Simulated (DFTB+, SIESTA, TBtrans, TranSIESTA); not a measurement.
**H2 in line between two C chains (relaxed at zero bias, lead layers held): electron transport**

Aim: how much does the transmission of H2 in line between two C chains (relaxed at zero bias, lead layers held) hang on the level of theory, and what does each level cost? The current runs along the third cell vector; the first and last atoms are layers of the leads.

Program: SIESTA 5.4.2, TranSIESTA 5.4.2, TBtrans 5.4.2, DFTB+ 25.1 with libNEGF and DFTB+ 25.1. Level of theory: PBE, numerical atomic orbitals (DZP), PseudoDojo norm-conserving files converted to PSML; other levels are named step by step, in the first sound run; inputs show where later runs differ. Results are calculated unless marked as measured.

### Step 1. Starting point

The cell holds 18 atoms: 16 C and 2 H. Cell: a = 9.000 Å, b = 9.000 Å, c = 21.787 Å, α = 90.0°, β = 90.0°, γ = 90.0°. Regions: left electrode layer, 6 atoms (6 C); scattering region, 6 atoms (4 C and 2 H); right electrode layer, 6 atoms (6 C). Vacuum lies along a and b. The structure's axis is c.

### Step 2. Relaxation with the leads held

Contact distances set the coupling to the leads, so they are relaxed before any transport step; the lead layers are held so that they stay copies of the electrode cell.

RELAX.fdf

```
SystemLabel RELAX
NumberOfAtoms 18
NumberOfSpecies 2
%block ChemicalSpeciesLabel
  1 6 C
  2 1 H
%endblock ChemicalSpeciesLabel
LatticeConstant 1.0 Ang
%block LatticeVectors
  9.000000 0.000000 0.000000
  0.000000 9.000000 0.000000
  0.000000 0.000000 21.787000
%endblock LatticeVectors
AtomicCoordinatesFormat Ang
%block AtomicCoordinatesAndAtomicSpecies
  4.500000 4.500000 0.640000 1
  4.500000 4.500000 1.920000 1
  4.500000 4.500000 3.200000 1
  4.500000 4.500000 4.480000 1
  4.500000 4.500000 5.760000 1
  4.500000 4.500000 7.040000 1
  4.500000 4.500000 8.320000 1
  4.500000 4.500000 9.600000 1
  4.500000 4.500000 10.468500 2
  4.500000 4.500000 11.318500 2
  4.500000 4.500000 12.187000 1
  4.500000 4.500000 13.467000 1
  4.500000 4.500000 14.747000 1
  4.500000 4.500000 16.027000 1
  4.500000 4.500000 17.307000 1
  4.500000 4.500000 18.587000 1
  4.500000 4.500000 19.867000 1
  4.500000 4.500000 21.147000 1
%endblock AtomicCoordinatesAndAtomicSpecies
XC.Functional GGA
XC.Authors PBE
PAO.BasisSize DZP
PAO.EnergyShift 0.01 Ry
PAO.SplitNorm 0.15
Mesh.Cutoff 250 Ry
ElectronicTemperature 800 K
Spin non-polarized
MaxSCFIterations 100
SCF.MustConverge false
SCF.DM.Tolerance 0.0002
SCF.H.Tolerance 0.002 eV
SCF.Mixer.Method Pulay
SCF.Mixer.Weight 0.1
SCF.Mixer.History 10
WriteMullikenPop 1
%block kgrid.MonkhorstPack
  1 0 0 0.0
  0 1 0 0.0
  0 0 5 0.0
%endblock kgrid.MonkhorstPack
Diag.ParallelOverK true
MD.TypeOfRun Broyden
MD.Steps 40
MD.MaxForceTol 0.05 eV/Ang
MD.MaxDispl 0.15 Ang
Geometry.Must.Converge false
WriteForces true
WriteMDXmol true
%block Geometry.Constraints
  atom [1 -- 6]
  atom [13 -- 18]
%endblock Geometry.Constraints
```

The run is started by

```bash
$ OMP_NUM_THREADS=1 siesta RELAX.fdf > relax.out
```

Output:

```text
[set-up: chosen lines alone; mixer, timer, moment and ruler lines and repeats of a warning are left out throughout]
                           *  WELCOME TO SIESTA  *
reinit: Reading from file RELAX.fdf
reinit: System Label: RELAX
%block PAO.Basis                 # Define Basis set
# WARNING: This information might be incomplete!
C                     2                    # Species label, number of l-shells
 n=2   0   2                         # n, l, Nzeta
   4.484      3.048
   1.000      1.000
 n=2   1   2 P   1                   # n, l, Nzeta, Polarization, NzetaPol
   5.436      3.692
   1.000      1.000
H                     1                    # Species label, number of l-shells
 n=1   0   2 P   1                   # n, l, Nzeta, Polarization, NzetaPol
   5.233      3.529
   1.000      1.000
%endblock PAO.Basis
siesta: System type = chain
initatomlists: Number of atoms, orbitals, and projectors:     18   218   138
redata: Spin configuration                          = none
redata: Mesh Cutoff                                 =   250.0000 Ry
redata: Max. number of SCF Iter                     =      100
Total number of electrons:    66.000000
siesta: k-grid: Number of k-points = 3
  [ 1 -- 6 ]
  [ 13 -- 18 ]
                        Begin Broyden opt. move =      0
Attempting to read DM from file... Failed...
InitMesh: MESH = 90 x 90 x 216 = 1749600
InitMesh: Mesh cutoff (required, used) =   250.000   271.653 Ry
[...]
iscf     Eharris(eV)        E_KS(eV)     FreeEng(eV)     dDmax    Ef(eV) dHmax(eV)
   scf:    1    -2636.025722    -2620.501604    -2620.503102  1.936618 -6.444734  7.633891
   scf:    2    -2622.309503    -2621.648138    -2621.649769  0.032123 -6.175315  4.104780
   scf:    3    -2622.745961    -2622.219451    -2622.221262  0.032100 -5.854557  2.970631
   scf:    4    -2623.537057    -2623.010261    -2623.012740  0.092435 -4.899892  0.844389
   scf:    5    -2623.078786    -2623.056168    -2623.058716  0.016561 -4.798946  0.214462
   scf:    6    -2623.059896    -2623.059501    -2623.062024  0.015196 -4.784932  0.184943
   scf:    7    -2623.060431    -2623.060222    -2623.062728  0.002348 -4.802953  0.117486
   scf:    8    -2623.061553    -2623.060979    -2623.063455  0.011292 -4.814061  0.020734
   scf:    9    -2623.060889    -2623.060984    -2623.063457  0.003044 -4.826333  0.024942
   scf:   10    -2623.061082    -2623.061055    -2623.063532  0.000713 -4.822247  0.004505
   scf:   11    -2623.061061    -2623.061059    -2623.063540  0.001199 -4.824627  0.004588
   scf:   12    -2623.061059    -2623.061060    -2623.063542  0.000088 -4.824371  0.000438
SCF Convergence by DM+H criterion
max |DM_out - DM_in|         :     0.0000884259
max |H_out - H_in|      (eV) :     0.0004383983
SCF cycle converged after 12 iterations
[...]
siesta: E_KS(eV) =            -2623.0611
[...]
Max   19.208946    constrained
[...]
Begin Broyden opt. move =      1
[...]
siesta: WARNING: Atoms     9    10 too close: rij =    0.475889 Ang
siesta: WARNING: Atoms    27    28 too close: rij =    0.475889 Ang
siesta: WARNING: Atoms    45    46 too close: rij =    0.475889 Ang
[...]
InitMesh: MESH = 90 x 90 x 216 = 1749600
InitMesh: Mesh cutoff (required, used) =   250.000   271.653 Ry
[...]
iscf     Eharris(eV)        E_KS(eV)     FreeEng(eV)     dDmax    Ef(eV) dHmax(eV)
[... 163 or more further cycles, with the geometry moves between them ...]
   scf:    3    -2624.977282    -2624.966643    -2624.967791  0.009039 -4.747362  0.014742
   scf:    4    -2624.966679    -2624.966667    -2624.967816  0.000150 -4.746697  0.005434
   scf:    5    -2624.966670    -2624.966669    -2624.967820  0.000082 -4.746182  0.001799
SCF Convergence by DM+H criterion
max |DM_out - DM_in|         :     0.0000816549
max |H_out - H_in|      (eV) :     0.0017991111
SCF cycle converged after 5 iterations
[...]
siesta: E_KS(eV) =            -2624.9667
[...]
Max    0.358130    constrained
[...]
Begin Broyden opt. move =     23
[...]
InitMesh: MESH = 90 x 90 x 216 = 1749600
InitMesh: Mesh cutoff (required, used) =   250.000   271.653 Ry
[...]
iscf     Eharris(eV)        E_KS(eV)     FreeEng(eV)     dDmax    Ef(eV) dHmax(eV)
   scf:    1    -2624.958264    -2624.966801    -2624.967965  0.001486 -4.745352  0.069537
   scf:    2    -2624.898782    -2624.945127    -2624.946286  0.005351 -4.746301  0.541590
   scf:    3    -2624.969465    -2624.967130    -2624.968293  0.004751 -4.745616  0.004785
   scf:    4    -2624.967135    -2624.967133    -2624.968296  0.000050 -4.745880  0.001914
SCF Convergence by DM+H criterion
max |DM_out - DM_in|         :     0.0000496352
max |H_out - H_in|      (eV) :     0.0019143526
SCF cycle converged after 4 iterations
[...]
siesta: E_KS(eV) =            -2624.9671
[...]
Max    0.208064    constrained
[...]
Begin Broyden opt. move =     24
[...]
InitMesh: MESH = 90 x 90 x 216 = 1749600
InitMesh: Mesh cutoff (required, used) =   250.000   271.653 Ry
[...]
iscf     Eharris(eV)        E_KS(eV)     FreeEng(eV)     dDmax    Ef(eV) dHmax(eV)
   scf:    1    -2624.958358    -2624.967248    -2624.968425  0.001269 -4.746576  0.034621
   scf:    2    -2624.947661    -2624.961016    -2624.962191  0.002766 -4.746785  0.278341
   scf:    3    -2624.968017    -2624.967351    -2624.968527  0.002441 -4.746663  0.004823
   scf:    4    -2624.967354    -2624.967353    -2624.968529  0.000046 -4.746782  0.002335
   scf:    5    -2624.967354    -2624.967354    -2624.968530  0.000035 -4.746883  0.000849
SCF Convergence by DM+H criterion
max |DM_out - DM_in|         :     0.0000347175
max |H_out - H_in|      (eV) :     0.0008494993
SCF cycle converged after 5 iterations
[...]
siesta: E_KS(eV) =            -2624.9674
[...]
Max    0.005329    constrained
[...]
outcoor: Relaxed atomic coordinates (Ang):
[...]
siesta: Final energy (eV):
siesta:  Band Struct. =    -861.948769
siesta:       Kinetic =    1799.301022
siesta:       Hartree =    3476.149630
siesta:         Edftu =       0.000000
siesta:       Eso     =       0.000000
siesta:    Ext. field =       0.000000
siesta:         Exch. =    -862.254655
siesta:         Corr. =     -77.766478
siesta:     Bulk bias =       0.000000
siesta:   Exch.-corr. =    -940.021133
siesta:  Ion-electron =   -8585.971381
siesta:       Ion-ion =    1625.574508
siesta:       Ekinion =       0.000000
siesta: D3 dispersion =       0.000000
siesta:         Total =   -2624.967354
siesta:         Fermi =      -4.746883
siesta: Atomic forces (eV/Ang):
siesta:      1   -0.000000   -0.000000    2.394451
siesta:      2    0.000000    0.000000   -2.490973
siesta:      3   -0.000000   -0.000000    2.700035
siesta:      4    0.000000    0.000000   -3.102322
siesta:      5   -0.000000   -0.000000    3.823112
siesta:      6    0.000000    0.000000   -7.361355
siesta:      7   -0.000000   -0.000000    0.003865
siesta:      8   -0.000000   -0.000000   -0.002659
siesta:      9    0.000000    0.000000   -0.005329
siesta:     10   -0.000000    0.000000    0.004855
siesta:     11    0.000000    0.000000    0.002767
siesta:     12   -0.000000    0.000000   -0.003972
siesta:     13    0.000000   -0.000000    7.361726
siesta:     14    0.000000   -0.000000   -3.823028
siesta:     15   -0.000000    0.000000    3.102313
siesta:     16   -0.000000    0.000000   -2.699981
siesta:     17    0.000000   -0.000000    2.490953
siesta:     18    0.000000   -0.000000   -2.394460
siesta: ----------------------------------------
siesta:    Tot    0.000000    0.000000   -0.000002
[...]
WARNING: BASIS_ENTHALPY and BASIS_HARRIS_ENTHALPY files are deprecated. They will be removed in future releases.
[...]
Mulliken Atomic Populations:
Atom #   charge [q] valence [e]  Species
     1    -0.000354    4.000354  C
     2    -0.001002    4.001002  C
     3    -0.000486    4.000486  C
     4     0.004461    3.995539  C
     5    -0.008093    4.008093  C
     6    -0.006488    4.006488  C
     7     0.090068    3.909932  C
     8     0.251916    3.748084  C
     9    -0.330017    1.330017  H
    10    -0.330018    1.330018  H
    11     0.251908    3.748092  C
    12     0.090069    3.909931  C
    13    -0.006486    4.006486  C
    14    -0.008098    4.008098  C
    15     0.004463    3.995537  C
    16    -0.000486    4.000486  C
    17    -0.001001    4.001001  C
    18    -0.000354    4.000354  C
--------------------
 Total    -0.000000
[...]
InitMesh              25       0.022       0.549     0.11
[...]
Job completed
Job completed
```

Elapsed: 8.2 min, on 1 MPI rank of Intel Xeon at 2.70GHz, shared host; peak memory 0.43 GiB.

Step by step (22 of 24):

| step | energy less that of the first step (eV) |
| --- | --- |
| 1 | 0.0000 |
| 2 | 69.7348 |
| 3 | 3.0995 |
| 4 | -1.8371 |
| 5 | -1.6967 |
| 6 | -1.8753 |
| 8 | -1.9029 |
| 9 | -1.9043 |
| 10 | -1.9059 |
| 11 | -1.9015 |
| 12 | -1.8716 |
| 13 | -1.8084 |
| 14 | -1.6057 |
| 15 | -1.4985 |
| 16 | -1.8713 |
| 17 | -1.9047 |
| 19 | -1.8885 |
| 20 | -1.8471 |
| 21 | -1.8236 |
| 22 | -1.9061 |
| 23 | -1.9056 |
| 24 | -1.9060 |

The atoms that moved most (Å):

| atom | dx | dy | dz | length |
| --- | --- | --- | --- | --- |
| C11 | 0.000 | 0.000 | 0.111 | 0.111 |
| C8 | 0.000 | 0.000 | -0.111 | 0.111 |
| C12 | 0.000 | 0.000 | 0.023 | 0.023 |
| C7 | 0.000 | 0.000 | -0.023 | 0.023 |

The relaxed structure:

```xyz
18
Lattice="9.0000 0.0000 0.0000 0.0000 9.0000 0.0000 0.0000 0.0000 21.7870" Properties=species:S:1:pos:R:3
C     4.5000    4.5000    0.6400
C     4.5000    4.5000    1.9200
C     4.5000    4.5000    3.2000
C     4.5000    4.5000    4.4800
C     4.5000    4.5000    5.7600
C     4.5000    4.5000    7.0400
C     4.5000    4.5000    8.2970
C     4.5000    4.5000    9.4893
H     4.5000    4.5000   10.4641
H     4.5000    4.5000   11.3229
C     4.5000    4.5000   12.2977
C     4.5000    4.5000   13.4900
C     4.5000    4.5000   14.7470
C     4.5000    4.5000   16.0270
C     4.5000    4.5000   17.3070
C     4.5000    4.5000   18.5870
C     4.5000    4.5000   19.8670
C     4.5000    4.5000   21.1470
```

Numbers from this step:

```
free energy                            : -2624.9685 eV
Fermi energy                           : -4.747 eV
orbitals                               : 218
largest force component on a free atom : 0.005329 eV/Å
geometry steps                         : 25
```

The path lists 24 of the run's 25 geometries; the energy of the last one is missing from the table. From the first geometry to the last the energy changes by -1.91 eV.

### Step 3. The electrode

This step: PBE, numerical atomic orbitals (DZP), PseudoDojo norm-conserving files converted to PSML; periodic bulk run (SIESTA 5.4.2).

System of this step: principal layer of the lead. The cell holds 6 atoms: 6 C. Cell: a = 9.000 Å, b = 9.000 Å, c = 7.680 Å, α = 90.0°, β = 90.0°, γ = 90.0°. Vacuum lies along a and b. The structure's axis is c.

First the electrode alone: a periodic run of one principal layer, saved for the self-energies. Its Fermi level is the reference for all that follows.

ELEC.fdf

```
SystemLabel ELEC
NumberOfAtoms 6
NumberOfSpecies 2
%block ChemicalSpeciesLabel
  1 6 C
  2 1 H
%endblock ChemicalSpeciesLabel
LatticeConstant 1.0 Ang
%block LatticeVectors
  9.000000 0.000000 0.000000
  0.000000 9.000000 0.000000
  0.000000 0.000000 7.680000
%endblock LatticeVectors
AtomicCoordinatesFormat Ang
%block AtomicCoordinatesAndAtomicSpecies
  4.500000 4.500000 0.640000 1
  4.500000 4.500000 1.920000 1
  4.500000 4.500000 3.200000 1
  4.500000 4.500000 4.480000 1
  4.500000 4.500000 5.760000 1
  4.500000 4.500000 7.040000 1
%endblock AtomicCoordinatesAndAtomicSpecies
XC.Functional GGA
XC.Authors PBE
PAO.BasisSize DZP
PAO.EnergyShift 0.01 Ry
PAO.SplitNorm 0.15
Mesh.Cutoff 250 Ry
ElectronicTemperature 300 K
Spin non-polarized
MaxSCFIterations 200
SCF.MustConverge true
SCF.DM.Tolerance 0.0001
SCF.H.Tolerance 0.001 eV
SCF.Mixer.Method Pulay
SCF.Mixer.Weight 0.1
SCF.Mixer.History 10
WriteMullikenPop 1
%block kgrid.MonkhorstPack
  1 0 0 0.0
  0 1 0 0.0
  0 0 40 0.0
%endblock kgrid.MonkhorstPack
Diag.ParallelOverK true
TS.HS.Save true
TS.DE.Save true
```

The run is started by

```bash
$ OMP_NUM_THREADS=1 siesta ELEC.fdf > dzp.lead.out
```

Output:

```text
[set-up: chosen lines alone; mixer, timer, moment and ruler lines and repeats of a warning are left out throughout]
                           *  WELCOME TO SIESTA  *
reinit: Reading from file ELEC.fdf
reinit: System Label: ELEC
%block PAO.Basis                 # Define Basis set
# WARNING: This information might be incomplete!
C                     2                    # Species label, number of l-shells
 n=2   0   2                         # n, l, Nzeta
   4.484      3.048
   1.000      1.000
 n=2   1   2 P   1                   # n, l, Nzeta, Polarization, NzetaPol
   5.436      3.692
   1.000      1.000
H                     1                    # Species label, number of l-shells
 n=1   0   2 P   1                   # n, l, Nzeta, Polarization, NzetaPol
   5.233      3.529
   1.000      1.000
%endblock PAO.Basis
siesta: System type = chain
initatomlists: Number of atoms, orbitals, and projectors:      6    78    48
redata: Spin configuration                          = none
redata: Mesh Cutoff                                 =   250.0000 Ry
redata: Max. number of SCF Iter                     =      200
Total number of electrons:    24.000000
siesta: k-grid: Number of k-points = 21
Attempting to read DM from file... Failed...
InitMesh: MESH = 90 x 90 x 80 = 648000
InitMesh: Mesh cutoff (required, used) =   250.000   276.377 Ry
[...]
iscf     Eharris(eV)        E_KS(eV)     FreeEng(eV)     dDmax    Ef(eV) dHmax(eV)
   scf:    1     -981.217886     -973.692770     -973.696456  1.930711 -6.344986  3.798724
   scf:    2     -973.997894     -973.847388     -973.851073  0.010753 -6.104894  3.228703
   scf:    3     -974.534854     -974.262692     -974.266372  0.067567 -4.781435  0.081723
   scf:    4     -974.115567     -974.200288     -974.203971  0.031432 -5.430322  1.277838
   scf:    5     -974.304626     -974.263118     -974.266799  0.028417 -4.857191  0.020149
mix: Pulay -- inversion failed, > SVD [rank/size] 2 / 4
   scf:    6     -974.263139     -974.263131     -974.266812  0.000474 -4.847671  0.000454
   scf:    7     -974.263132     -974.263132     -974.266812  0.000014 -4.847716  0.000461
SCF Convergence by DM+H criterion
max |DM_out - DM_in|         :     0.0000137065
max |H_out - H_in|      (eV) :     0.0004613547
SCF cycle converged after 7 iterations
[...]
siesta: E_KS(eV) =             -974.2631
[...]
Max    0.004784    constrained
[...]
siesta: Final energy (eV):
siesta:  Band Struct. =    -314.905693
siesta:       Kinetic =     656.701595
siesta:       Hartree =    1279.621926
siesta:         Edftu =       0.000000
siesta:       Eso     =       0.000000
siesta:    Ext. field =       0.000000
siesta:         Exch. =    -314.770114
siesta:         Corr. =     -28.551768
siesta:     Bulk bias =       0.000000
siesta:   Exch.-corr. =    -343.321882
siesta:  Ion-electron =   -3157.293406
siesta:       Ion-ion =     590.028636
siesta:       Ekinion =       0.000000
siesta: D3 dispersion =       0.000000
siesta:         Total =    -974.263132
siesta:         Fermi =      -4.847716
[...]
WARNING: BASIS_ENTHALPY and BASIS_HARRIS_ENTHALPY files are deprecated. They will be removed in future releases.
[...]
Mulliken Atomic Populations:
Atom #   charge [q] valence [e]  Species
     1     0.000024    3.999976  C
     2    -0.000048    4.000048  C
     3     0.000024    3.999976  C
     4     0.000024    3.999976  C
     5    -0.000048    4.000048  C
     6     0.000024    3.999976  C
--------------------
 Total    -0.000000
[...]
InitMesh               1       0.020       0.020     0.20
[...]
Job completed
Job completed
```

The job ended after 11 s (1 MPI rank; peak memory 0.25 GiB).

Numbers from this step:

```
free energy                                    : -974.2668 eV
Fermi energy                                   : -4.848 eV
orbitals                                       : 78
largest coupling past the next principal layer : 0 eV
```

SIESTA lists orbital radii in bohr. The longest on the lead's atoms, 5.44 bohr, is 2.88 Å, so two such orbitals overlap up to 5.75 Å; the nearest atoms of layers two apart are 8.96 Å apart. The projectors of the pseudopotentials let the Hamiltonian reach a little farther than the overlap.

A principal layer may touch only the next one. The stored Hamiltonian has no element past the next layer.

[end of part 1 of 6]

[Logs are printed without paths, hosts, clocks, repeated set-up lines and the standing remarks that a program may print on its own settings, such as how far it seeks lower states.]

[Hosts, paths, dates, database ids (printed as entryN), source tags and the programs' standing remarks are cut or masked in the printed files.]

[The hand estimate by Mott's formula is printed only where it lies within 25 % of the full integral.]
